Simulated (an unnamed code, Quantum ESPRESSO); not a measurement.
Entries from a set of simulations; values are calculated unless marked as measured.

### Evanescent states of CsCaF3, cubic perovskite type, lattice constant set to 4.672 Å

Symmetry: Pm-3m, No. 221, cubic system. Conventional cell: a = 4.672 Å, b = 4.672 Å, c = 4.672 Å, α = 90.00°, β = 90.00°, γ = 90.00°. Cs has 12 F at 3.30 Å nearest. Nearest to F lie 2 Ca at 2.34 Å and 4 Cs at 3.30 Å. Nearest to Ca lie 6 F at 2.34 Å. Farther neighbours and most contacts between anions are not listed.

```xyz
5
Lattice="4.6720 0.0000 0.0000 0.0000 4.6720 0.0000 0.0000 0.0000 4.6720" Properties=species:S:1:pos:R:3 pbc="T T T"
Cs    0.0000    0.0000    0.0000
F     2.3360    2.3360    0.0000
Ca    2.3360    2.3360    2.3360
F     2.3360    0.0000    2.3360
F     0.0000    2.3360    2.3360
```

```
method                                                               : plane-wave DFT, PBE, GBRV ultrasoft pseudopotentials (and 2 further levels or steps)
program                                                              : Quantum ESPRESSO 7.5 and the unnamed code
settings of one run                                                  : cutoff 40 Ry, fixed occupations, nbnd 24, SCF threshold 1.00e-9 Ry, gbrv-pbe-1.5 potentials, 6×6×6 k-mesh
notes                                                                : The structure was built from a prototype and need not be the compound’s stable phase. A semilocal gap is too small, often by a third to a half and by more in narrow-gap crystals, so real barriers decay faster. Spin-orbit coupling is left out; depending on the atoms that carry the levels of interest, it can split and shift them by tens to hundreds of meV.
gap on the SCF mesh                                                  : 6.56 eV
smallest κ at mid-gap among the four k points, at the zone centre    : 0.470 Å⁻¹
peak of the smallest κ in the stop band at the zone centre           : 0.475 Å⁻¹
energy of the peak at the zone centre, over the highest filled level : 2.76 eV
peak at the zone centre by unnamed                                   : 0.475 Å⁻¹
```

With a gap of 6.56 eV on the mesh, the smallest κ at mid-gap among the four k points, at the zone centre is 0.470 Å⁻¹ (PBE, GBRV ultrasoft). For a barrier with the Fermi level at mid-gap the slowest state found, at the zone centre, loses a factor of ten in probability every 2.5 Å or so.

Measured cost of this study's runs, whether or not they are used above (PBE, CsCaF3, 5 atoms), on shared hosts:

| program | run | k-mesh | cutoff | hardware | wall time |
| --- | --- | --- | --- | --- | --- |
| unnamed code | SCF and transmission | 6×6×6 | 420 eV | 2 threads of Arm Neoverse V2 | 45 s |

Each time is that of one step. Some steps read the files of earlier runs, which need not all be listed here.

[Logs are printed without paths, hosts, clocks, repeated set-up lines and the standing remarks that a program may print on its own settings, such as how far it seeks lower states.]

[Hosts, paths, dates, database ids (printed as entryN), source tags and the programs' standing remarks are cut or masked in the printed files.]

[Maps of the electrostatic potential energy from the unnamed code leave out the sawtooth potential of an applied field or a dipole correction, so their vacuum need not be flat; planar profiles and work functions include it.]
